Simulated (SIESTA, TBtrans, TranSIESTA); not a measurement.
**Transport through K chain with two Al atoms in line**

Wanted: T(E) and the current-voltage curve of K chain with two Al atoms in line. The current runs along the third cell vector; the first and last atoms are layers of the leads.

Main program and level: SIESTA 5.4.2, TranSIESTA 5.4.2 and TBtrans 5.4.2; PBEsol, numerical atomic orbitals (DZP), PseudoDojo norm-conserving files converted to PSML; Green functions with half-infinite leads, in the first sound run; inputs show where later runs differ.

## 1. Set-up

The cell holds 10 atoms: 8 K and 2 Al. Cell: a = 9.000 Å, b = 9.000 Å, c = 37.458 Å, α = 90.0°, β = 90.0°, γ = 90.0°. Regions: left electrode layer, 2 atoms (2 K); scattering region, 6 atoms (4 K and 2 Al); right electrode layer, 2 atoms (2 K). Vacuum lies along a and b. The structure's axis is c.

As a file:

```xyz
10
Lattice="9.0000 0.0000 0.0000 0.0000 9.0000 0.0000 0.0000 0.0000 37.4578" Properties=species:S:1:pos:R:3
K     4.5000    4.5000    2.0500
K     4.5000    4.5000    6.1500
K     4.5000    4.5000   10.2500
K     4.5000    4.5000   14.3500
Al    4.5000    4.5000   17.5289
Al    4.5000    4.5000   19.9289
K     4.5000    4.5000   23.1078
K     4.5000    4.5000   27.2078
K     4.5000    4.5000   31.3078
K     4.5000    4.5000   35.4078
```

## 2. The electrode

First the electrode alone: a periodic run of one principal layer, saved for the self-energies. Its Fermi level is the reference for all that follows.

Input file ELEC.fdf:

```
SystemLabel ELEC
NumberOfAtoms 2
NumberOfSpecies 2
%block ChemicalSpeciesLabel
  1 19 K
  2 13 Al
%endblock ChemicalSpeciesLabel
LatticeConstant 1.0 Ang
%block LatticeVectors
  9.000000 0.000000 0.000000
  0.000000 9.000000 0.000000
  0.000000 0.000000 8.200000
%endblock LatticeVectors
AtomicCoordinatesFormat Ang
%block AtomicCoordinatesAndAtomicSpecies
  4.500000 4.500000 2.050000 1
  4.500000 4.500000 6.150000 1
%endblock AtomicCoordinatesAndAtomicSpecies
XC.Functional GGA
XC.Authors PBEsol
PAO.BasisSize DZP
PAO.EnergyShift 0.01 Ry
PAO.SplitNorm 0.15
Mesh.Cutoff 300 Ry
ElectronicTemperature 300 K
Spin non-polarized
MaxSCFIterations 200
SCF.MustConverge true
SCF.DM.Tolerance 0.0001
SCF.H.Tolerance 0.001 eV
SCF.Mixer.Method Pulay
SCF.Mixer.Weight 0.1
SCF.Mixer.History 10
WriteMullikenPop 1
%block kgrid.MonkhorstPack
  1 0 0 0.0
  0 1 0 0.0
  0 0 38 0.0
%endblock kgrid.MonkhorstPack
Diag.ParallelOverK true
TS.HS.Save true
TS.DE.Save true
```

Started as:

```bash
$ OMP_NUM_THREADS=1 mpirun -n 4 siesta ELEC.fdf > main.lead.out
```

What it wrote:

```text
[set-up: chosen lines alone; mixer, timer, moment and ruler lines and repeats of a warning are left out throughout]
                           *  WELCOME TO SIESTA  *
reinit: Reading from file ELEC.fdf
reinit: System Label: ELEC
Semicore shell(s) with  8 electrons included in the valence for K
%block PAO.Basis                 # Define Basis set
# WARNING: This information might be incomplete!
K                     4                    # Species label, number of l-shells
 n=3   0   1                         # n, l, Nzeta
   3.483
   1.000
 n=4   0   2                         # n, l, Nzeta
  10.012      7.733
   1.000      1.000
 n=3   1   1                         # n, l, Nzeta
   4.057
   1.000
 n=4   1   1                         # n, l, Nzeta
  10.012
   1.000
Al                    2                    # Species label, number of l-shells
 n=3   0   2                         # n, l, Nzeta
   6.130      4.453
   1.000      1.000
 n=3   1   2 P   1                   # n, l, Nzeta, Polarization, NzetaPol
   7.921      5.848
   1.000      1.000
%endblock PAO.Basis
siesta: System type = bulk
initatomlists: Number of atoms, orbitals, and projectors:      2    18    36
redata: Spin configuration                          = none
redata: Mesh Cutoff                                 =   300.0000 Ry
redata: Max. number of SCF Iter                     =      200
Total number of electrons:    18.000000
siesta: k-grid: Number of k-points = 20
Attempting to read DM from file... Failed...
InitMesh: MESH = 96 x 96 x 90 = 829440
InitMesh: Mesh cutoff (required, used) =   300.000   314.456 Ry
[...]
iscf     Eharris(eV)        E_KS(eV)     FreeEng(eV)     dDmax    Ef(eV) dHmax(eV)
   scf:    1    -1630.843612    -1629.731362    -1629.734863  0.761966 -2.161479  1.591233
   scf:    2    -1629.752162    -1629.741829    -1629.745333  0.012418 -2.179477  1.386708
   scf:    3    -1629.802539    -1629.774843    -1629.778358  0.080083 -2.298549  0.032177
   scf:    4    -1629.774506    -1629.774726    -1629.778243  0.013932 -2.291589  0.137681
   scf:    5    -1629.775161    -1629.774964    -1629.778479  0.006247 -2.272289  0.001132
   scf:    6    -1629.774964    -1629.774964    -1629.778479  0.000079 -2.271906  0.001527
   scf:    7    -1629.774964    -1629.774964    -1629.778479  0.000060 -2.272168  0.000081
SCF Convergence by DM+H criterion
max |DM_out - DM_in|         :     0.0000601129
max |H_out - H_in|      (eV) :     0.0000810688
SCF cycle converged after 7 iterations
[...]
siesta: E_KS(eV) =            -1629.7750
[...]
Max    0.000000    constrained
[...]
siesta: Final energy (eV):
siesta:  Band Struct. =    -360.369834
siesta:       Kinetic =     559.094720
siesta:       Hartree =     897.946539
siesta:         Edftu =       0.000000
siesta:       Eso     =       0.000000
siesta:    Ext. field =       0.000000
siesta:         Exch. =    -315.729608
siesta:         Corr. =     -25.772257
siesta:     Bulk bias =       0.000000
siesta:   Exch.-corr. =    -341.501865
siesta:  Ion-electron =   -2399.420235
siesta:       Ion-ion =    -345.894122
siesta:       Ekinion =       0.000000
siesta: D3 dispersion =       0.000000
siesta:         Total =   -1629.774964
siesta:         Fermi =      -2.272168
[...]
WARNING: BASIS_ENTHALPY and BASIS_HARRIS_ENTHALPY files are deprecated. They will be removed in future releases.
[...]
Mulliken Atomic Populations:
Atom #   charge [q] valence [e]  Species
     1     0.000000    9.000000  K
     2    -0.000000    9.000000  K
--------------------
 Total     0.000000
[...]
Job completed
Job completed
```

Wall time 3.8 s (4 MPI ranks of Arm Neoverse V2, shared host); peak memory 0.8 GiB.

This step gave:

```
free energy                                    : -1629.7785 eV
Fermi energy                                   : -2.272 eV
orbitals                                       : 18
largest coupling past the next principal layer : 0 eV
```

SIESTA lists orbital radii in bohr. The longest on the lead's atoms, 10.01 bohr, is 5.30 Å, so two such orbitals overlap up to 10.60 Å; the nearest atoms of layers two apart are 12.30 Å apart. The projectors of the pseudopotentials let the Hamiltonian reach a little farther than the overlap.

The open system couples each principal layer to its neighbours alone. The stored Hamiltonian has no element past the next layer.

## 3. The junction at zero bias, case first run

This step: PBEsol, numerical atomic orbitals (DZP), PseudoDojo norm-conserving files converted to PSML; open system by non-equilibrium Green functions (TranSIESTA 5.4.2).

Now the junction itself. A periodic cycle gives a start, then the density is found from Green functions with open boundaries, summed on a complex contour that starts below the deepest valence shell.

Input file DEV.fdf:

```
SystemLabel DEV
NumberOfAtoms 10
NumberOfSpecies 2
%block ChemicalSpeciesLabel
  1 19 K
  2 13 Al
%endblock ChemicalSpeciesLabel
LatticeConstant 1.0 Ang
%block LatticeVectors
  9.000000 0.000000 0.000000
  0.000000 9.000000 0.000000
  0.000000 0.000000 37.457800
%endblock LatticeVectors
AtomicCoordinatesFormat Ang
%block AtomicCoordinatesAndAtomicSpecies
  4.500000 4.500000 2.050000 1
  4.500000 4.500000 6.150000 1
  4.500000 4.500000 10.250000 1
  4.500000 4.500000 14.350000 1
  4.500000 4.500000 17.528900 2
  4.500000 4.500000 19.928900 2
  4.500000 4.500000 23.107800 1
  4.500000 4.500000 27.207800 1
  4.500000 4.500000 31.307800 1
  4.500000 4.500000 35.407800 1
%endblock AtomicCoordinatesAndAtomicSpecies
XC.Functional GGA
XC.Authors PBEsol
PAO.BasisSize DZP
PAO.EnergyShift 0.01 Ry
PAO.SplitNorm 0.15
Mesh.Cutoff 300 Ry
ElectronicTemperature 300 K
Spin non-polarized
MaxSCFIterations 200
SCF.MustConverge true
SCF.DM.Tolerance 0.002
SCF.H.Tolerance 0.03 eV
TS.SCF.DM.Tolerance 0.0001
TS.SCF.H.Tolerance 2.205e-04 Ry
SCF.Mixer.Method Pulay
SCF.Mixer.Weight 0.1
SCF.Mixer.History 10
WriteMullikenPop 1
%block kgrid.MonkhorstPack
  1 0 0 0.0
  0 1 0 0.0
  0 0 5 0.0
%endblock kgrid.MonkhorstPack
%block TS.Elecs
  Left
  Right
%endblock TS.Elecs
%block TS.Elec.Left
  HS ELEC.TSHS
  DM-init bulk
  chemical-potential Left
  semi-inf-direction -A3
  electrode-position 1
  bulk true
  Eta 0.0001 eV
  Out-of-core true
  tbt.Out-of-core false
%endblock TS.Elec.Left
%block TS.Elec.Right
  HS ELEC.TSHS
  DM-init bulk
  chemical-potential Right
  semi-inf-direction +A3
  electrode-position end -1
  bulk true
  Eta 0.0001 eV
  Out-of-core true
  tbt.Out-of-core false
%endblock TS.Elec.Right
%block TS.ChemPots
  Left
  Right
%endblock TS.ChemPots
%block TS.ChemPot.Left
  mu V/2
  contour.eq
    begin
      C-Left
      T-Left
    end
%endblock TS.ChemPot.Left
%block TS.Contour.C-Left
  part circle
  from -60.0 eV + V/2 to -10 kT + V/2
  points 40
  method g-legendre
%endblock TS.Contour.C-Left
%block TS.Contour.T-Left
  part tail
  from prev to inf
  points 10
  method g-fermi
%endblock TS.Contour.T-Left
%block TS.ChemPot.Right
  mu -V/2
  contour.eq
    begin
      C-Right
      T-Right
    end
%endblock TS.ChemPot.Right
%block TS.Contour.C-Right
  part circle
  from -60.0 eV - V/2 to -10 kT - V/2
  points 40
  method g-legendre
%endblock TS.Contour.C-Right
%block TS.Contour.T-Right
  part tail
  from prev to inf
  points 10
  method g-fermi
%endblock TS.Contour.T-Right
TS.Elecs.Neglect.Principal true
TS.Contours.Eq.Pole 2.5 eV
%block TS.Contours.nEq
  neq
%endblock TS.Contours.nEq
%block TS.Contour.nEq.neq
  part line
  from -|V|/2 - 5 kT to |V|/2 + 5 kT
  delta 0.02 eV
  method mid-rule
%endblock TS.Contour.nEq.neq
SaveElectrostaticPotential true
DM.UseSaveDM true
SolutionMethod transiesta
TS.Voltage 0 eV
TS.SCF.dQ.Converge false
TS.Contours.nEq.Eta 0.005 eV
```

Started as:

```bash
$ OMP_NUM_THREADS=1 mpirun -n 4 siesta DEV.fdf > main.scf0.out
```

What it wrote:

```text
[set-up: chosen lines alone; mixer, timer, moment and ruler lines and repeats of a warning are left out throughout]
                           *  WELCOME TO SIESTA  *
reinit: Reading from file DEV.fdf
reinit: System Label: DEV
Semicore shell(s) with  8 electrons included in the valence for K
# WARNING: This information might be incomplete!
siesta: System type = bulk
initatomlists: Number of atoms, orbitals, and projectors:     10    98   180
redata: Spin configuration                          = none
redata: Mesh Cutoff                                 =   300.0000 Ry
redata: Max. number of SCF Iter                     =      200
Total number of electrons:    78.000000
siesta: k-grid: Number of k-points = 3
ts: Voltage                                         =    0.0000 Volts
ts: Electronic temperature                          =  300.000000 K
ts: Solution method                                 =    BTD
ts:           >> Electrodes <<
ts: >> Left
ts:   Semi-infinite direction for electrode         = negative wrt. E3
ts:   Chemical shift                                =    0.000000 eV
ts:   Electronic temperature                        =  300.000000 K
ts:   Bulk H, S in electrode region                 =    T
ts: >> Right
ts:   Semi-infinite direction for electrode         = positive wrt. E3
ts:   Chemical shift                                =    0.000000 eV
ts:   Electronic temperature                        =  300.000000 K
ts:   Bulk H, S in electrode region                 =    T
ts:            >> Residual contour <<
ts:    Number of poles                              =   16
ts:          >> Equilibrium contour <<
 Left principal cell is perfect!
 Right principal cell is perfect!
Attempting to read DM, EDM from TSDE file... Failed...
Attempting to read DM from file... Failed...
transiesta: Initialization run using siesta
InitMesh: MESH = 96 x 96 x 400 = 3686400
InitMesh: Mesh cutoff (required, used) =   300.000   314.456 Ry
[...]
iscf     Eharris(eV)        E_KS(eV)     FreeEng(eV)     dDmax    Ef(eV) dHmax(eV)
   scf:    1    -6520.357330    -6599.595894    -6599.605484  1.138562 -2.530597 38.747229
   scf:    2    -6333.400782    -6568.575190    -6568.576660  0.998896 -0.843224 54.133602
   scf:    3    -6652.320211    -6638.850690    -6638.940617  0.559952 -2.006081  6.203076
   scf:    4    -6635.897917    -6638.788662    -6638.867687  0.167893 -2.293264  5.710887
   scf:    5    -6606.120696    -6630.302215    -6630.339643  0.267543 -2.039030 18.577854
   scf:    6    -6513.371611    -6608.699774    -6608.723236  0.577333 -2.643625 34.094069
   scf:    7    -6510.433205    -6614.461279    -6614.472281  0.616537 -1.809508 31.350238
   scf:    8    -6632.026903    -6623.778325    -6623.786385  0.125029 -1.919239 24.527020
   scf:    9    -6631.070647    -6639.019218    -6639.099397  0.309274 -2.322858  5.045327
   scf:   10    -6639.903303    -6639.598823    -6639.685065  0.040498 -2.245518  1.961189
   scf:   11    -6623.459224    -6633.776585    -6633.861264  0.188668 -2.633752 14.861640
   scf:   12    -6632.471978    -6638.809675    -6638.893164  0.243443 -2.370862  5.579434
   scf:   13    -6639.303364    -6639.730571    -6639.815791  0.072162 -2.349610  1.049986
   scf:   14    -6639.774677    -6639.765348    -6639.851023  0.012167 -2.333848  0.245922
   scf:   15    -6638.623355    -6639.373143    -6639.455650  0.049283 -2.399646  3.718310
   scf:   16    -6639.854962    -6639.656441    -6639.740642  0.025514 -2.362572  1.995333
   scf:   17    -6639.694211    -6639.675785    -6639.760224  0.002441 -2.365523  1.828645
   scf:   18    -6639.801663    -6639.757405    -6639.842862  0.011727 -2.367390  0.694743
   scf:   19    -6639.769764    -6639.764193    -6639.849738  0.001954 -2.365552  0.483756
   scf:   20    -6639.650814    -6639.739624    -6639.825670  0.018845 -2.340249  1.040271
   scf:   21    -6639.754168    -6639.769187    -6639.854882  0.014817 -2.354823  0.226214
   scf:   22    -6639.771002    -6639.770348    -6639.856095  0.001353 -2.354260  0.092086
   scf:   23    -6639.770486    -6639.770546    -6639.856328  0.001037 -2.353360  0.004881
SCF Convergence by DM+H criterion
max |DM_out - DM_in|         :     0.0010369176
max |H_out - H_in|      (eV) :     0.0048805829
SCF cycle converged after 23 iterations
[...]
*  WELCOME TO TRANSIESTA  *
[...]
transiesta: Initializing bulk DM in electrodes.
[...]
transiesta: Charge distribution, target =     78.00000
Total charge                  [Q]  :     78.04425
Device                        [D]  :     41.76129
Left                          [E1] :    17.72262
Left                 / device [C1] :     0.28017
Right                         [E2] :    17.72262
Right                / device [C2] :     0.28017
Other                         [O]  :      0.27738
Excess charge                [dQ]  :  4.42470E-02
ts-q:         D        E1        C1        E2        C2         dQ
[... further lines left out ...]
ts-q:    41.592    17.723     0.276    17.723     0.276 -0.134E+00
ts-scf:   22    -8218.542381    -8218.705608    -8218.705608  0.007410 -2.353360  1.598332
ts-q:    41.621    17.723     0.276    17.723     0.276 -0.105E+00
ts-scf:   23    -8218.904974    -8218.802044    -8218.802044  0.005197 -2.353360  1.275590
ts-q:    41.702    17.723     0.276    17.723     0.276 -0.243E-01
ts-scf:   24    -8219.257463    -8219.039294    -8219.039294  0.014354 -2.353360  0.377309
ts-q:    41.968    17.723     0.276    17.723     0.276  0.242E+00
ts-scf:   25    -8219.481086    -8219.499897    -8219.499897  0.046812 -2.353360  2.581887
ts-q:    41.739    17.723     0.276    17.723     0.276  0.131E-01
ts-scf:   26    -8218.604594    -8219.134191    -8219.134191  0.040433 -2.353360  0.037218
ts-q:    41.739    17.723     0.276    17.723     0.276  0.131E-01
ts-scf:   27    -8219.134320    -8219.134256    -8219.134256  0.000247 -2.353360  0.037878
ts-q:    41.738    17.723     0.276    17.723     0.276  0.127E-01
ts-scf:   28    -8219.132125    -8219.133173    -8219.133173  0.000147 -2.353360  0.032854
ts-q:    41.735    17.723     0.276    17.723     0.276  0.894E-02
ts-scf:   29    -8219.115394    -8219.124184    -8219.124184  0.000884 -2.353360  0.008938
ts-q:    41.735    17.723     0.276    17.723     0.276  0.944E-02
ts-scf:   30    -8219.126344    -8219.125282    -8219.125282  0.000110 -2.353360  0.003172
ts-q:    41.736    17.723     0.276    17.723     0.276  0.103E-01
ts-scf:   31    -8219.129179    -8219.127262    -8219.127262  0.000185 -2.353360  0.006194
ts-q:    41.735    17.723     0.276    17.723     0.276  0.947E-02
ts-scf:   32    -8219.123263    -8219.125236    -8219.125236  0.000200 -2.353360  0.002900
ts-q:    41.736    17.723     0.276    17.723     0.276  0.974E-02
ts-scf:   33    -8219.126563    -8219.125909    -8219.125909  0.000065 -2.353360  0.000250
SCF Convergence by DM+H criterion
max |DM_out - DM_in|         :     0.0000653789
max |H_out - H_in|      (eV) :     0.0002495972
     Q(TS) - Q(dev)          :     0.0097449320
SCF cycle converged after 33 iterations
[...]
siesta: E_KS(eV) =            -6639.6897
[...]
Max    1.044183    constrained
[...]
Max    1.044183    constrained
[...]
transiesta: Charge distribution, target =     78.00000
Total charge                  [Q]  :     78.00974
Device                        [D]  :     41.73560
Left                          [E1] :    17.72262
Left                 / device [C1] :     0.27576
Right                         [E2] :    17.72262
Right                / device [C2] :     0.27576
Other                         [O]  :      0.27738
Excess charge                [dQ]  :  9.74493E-03
[...]
siesta: Final energy (eV):
siesta:  Band Struct. =   -1475.597886
siesta:       Kinetic =    2277.113511
siesta:       Hartree =    3730.972475
siesta:         Edftu =       0.000000
siesta:       Eso     =       0.000000
siesta:    Ext. field =       0.000000
siesta:         Exch. =   -1309.297467
siesta:         Corr. =    -109.893487
siesta:     Bulk bias =       0.000000
siesta:   Exch.-corr. =   -1419.190954
siesta:  Ion-electron =   -9899.392934
siesta:       Ion-ion =   -1329.191838
siesta:       Ekinion =       0.000000
siesta: D3 dispersion =       0.000000
siesta:         Total =   -6639.689739
ts:         E-dN  =       0.000000
ts:     Band Stru =    -752.114589
ts:       Kinetic =    1159.035756
ts:      Ion-elec =  -10360.751349
ts:         Total =   -8219.125909
siesta:         Fermi =      -2.353360
siesta: Atomic forces (eV/Ang):
siesta:      1   -0.000000    0.000000   -0.026066
siesta:      2   -0.000000   -0.000000   -0.004961
siesta:      3   -0.000000    0.000000   -0.011391
siesta:      4   -0.000000   -0.000000   -0.180228
siesta:      5    0.000000   -0.000000   -1.044183
siesta:      6   -0.000000    0.000000    1.044183
siesta:      7    0.000000    0.000000    0.180228
siesta:      8    0.000000    0.000000    0.011391
siesta:      9   -0.000000   -0.000000    0.004961
siesta:     10   -0.000000    0.000000    0.026066
siesta: ----------------------------------------
siesta:    Tot   -0.000000    0.000000   -0.000000
[...]
WARNING: BASIS_ENTHALPY and BASIS_HARRIS_ENTHALPY files are deprecated. They will be removed in future releases.
[...]
Mulliken Atomic Populations:
Atom #   charge [q] valence [e]  Species
     1     0.000344    8.999656  K
     2     0.000466    8.999534  K
     3    -0.060385    9.060385  K
     4     0.069907    8.930093  K
     5    -0.015204    3.015204  Al
     6    -0.015204    3.015204  Al
     7     0.069907    8.930093  K
     8    -0.060385    9.060385  K
     9     0.000466    8.999534  K
    10     0.000344    8.999656  K
--------------------
 Total    -0.009745
dhscf: Vacuum level (max, mean) =    0.734998    0.178240 eV
[...]
Job completed
Job completed
```

Elapsed: 62 s, on 4 MPI ranks; peak memory 1.3 GiB.

This step gave:

| Property | Result |
| --- | --- |
| orbitals | 98 |
| excess charge of the open region | 0.00974 e |

The open region is not held to a fixed charge; it ends 0.0097 electron over neutrality, which is small. The largest force on an atom between the electrode layers and over 3 Å from them is 1.0 eV/Å, so this geometry lies well off its minimum at this level.

(Part 1 of 5 ends here.)

[Logs are printed without paths, hosts, clocks, repeated set-up lines and the standing remarks that a program may print on its own settings, such as how far it seeks lower states.]

[Hosts, paths, dates, database ids (printed as entryN), source tags and the programs' standing remarks are cut or masked in the printed files.]

[The hand estimate by Mott's formula is printed only where it lies within 25 % of the full integral.]
